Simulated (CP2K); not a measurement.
Maleic anhydride has these distinct C atoms: C2 (bonded to C and 2 O) and C6 (bonded to 2 C and H).

```xyz
9

O     2.4721    0.3220    0.1985
C     1.2697    0.2504    0.1194
O     0.4233    1.3752    0.2840
C    -0.9118    0.9203    0.1197
O    -1.8683    1.6531    0.1989
C    -0.8665   -0.5415   -0.1505
C     0.4143   -0.9343   -0.1508
H    -1.7698   -1.1232   -0.3097
H     0.8369   -1.9221   -0.3097
```

Their partial C K spectra (CP2K XAS_TDP, all-electron GAPW, PBEh(45%), aug-cc-pVDZ, TDA, GW2X-corrected core level, no relativity) are given in random order, each times the number of alike atoms.

Gaussian full width 0.5 eV, oscillator strength per eV, alike atoms added, rows of zeros left out:

| E (eV) | curve 1 | curve 2 |
| --- | --- | --- |
| 285.75 | 0.000 | 0.001 |
| 286.00 | 0.000 | 0.022 |
| 286.25 | 0.000 | 0.113 |
| 286.50 | 0.000 | 0.150 |
| 286.75 | 0.000 | 0.050 |
| 287.00 | 0.000 | 0.004 |
| 289.00 | 0.006 | 0.000 |
| 289.25 | 0.066 | 0.000 |
| 289.50 | 0.193 | 0.000 |
| 289.75 | 0.144 | 0.000 |
| 290.00 | 0.027 | 0.000 |
| 290.25 | 0.001 | 0.000 |
| 290.75 | 0.000 | 0.002 |
| 291.00 | 0.000 | 0.018 |
| 291.25 | 0.000 | 0.057 |
| 291.50 | 0.000 | 0.068 |
| 291.75 | 0.000 | 0.049 |
| 292.00 | 0.000 | 0.015 |
| 292.25 | 0.000 | 0.010 |
| 292.50 | 0.000 | 0.039 |
| 292.75 | 0.000 | 0.048 |
| 293.00 | 0.007 | 0.021 |
| 293.25 | 0.049 | 0.017 |
| 293.50 | 0.089 | 0.028 |
| 293.75 | 0.041 | 0.027 |
| 294.00 | 0.005 | 0.032 |
| 294.25 | 0.000 | 0.032 |
| 294.50 | 0.000 | 0.022 |
| 294.75 | 0.004 | 0.027 |
| 295.00 | 0.026 | 0.060 |
| 295.25 | 0.044 | 0.070 |
| 295.50 | 0.019 | 0.026 |
| 295.75 | 0.003 | 0.014 |
| 296.00 | 0.008 | 0.018 |
| 296.25 | 0.042 | 0.017 |
| 296.50 | 0.112 | 0.013 |
| 296.75 | 0.117 | 0.009 |
| 297.00 | 0.080 | 0.004 |
| 297.25 | 0.094 | 0.002 |
| 297.50 | 0.046 | 0.008 |
| 297.75 | 0.013 | 0.016 |
| 298.00 | 0.009 | 0.010 |
| 298.25 | 0.014 | 0.006 |
| 298.50 | 0.034 | 0.009 |
| 298.75 | 0.036 | 0.015 |
| 299.00 | 0.023 | 0.015 |
| 299.25 | 0.015 | 0.018 |

Q: Which curve belongs to which atom?

Curve 1: C2 (bonded to C and 2 O), leading line at 289.57 eV (f = 0.055 an atom), ionisation energy 297.44 eV, term value 7.87 eV. Curve 2: C6 (bonded to 2 C and H), leading line at 286.43 eV (f = 0.043 an atom), ionisation energy 294.19 eV, term value 7.76 eV. The leading line of an atom is its first one with 35 % of the strongest within 2.5 eV of its lowest line over the strength cut. A line lies at the core ionisation energy, which rises as an atom loses charge to its neighbours or to a π system, less the term value, which is large for a low π* or σ* orbital with weight on that atom.

Measured cost: 27 s on 4 threads of Arm Neoverse N1, shared host (CP2K, core-level spectrum, PBEh(45%), all-electron, C4H2O3, 9 atoms, basis aug-cc-pVDZ).

[Banner, clock and machine lines of the logs are left out without a mark of their own.]

[Logs are printed without paths, hosts, clocks, repeated set-up lines and the standing remarks that a program may print on its own settings, such as how far it seeks lower states.]

[Hosts, paths, dates, database ids (printed as entryN), source tags and the programs' standing remarks are cut or masked in the printed files.]
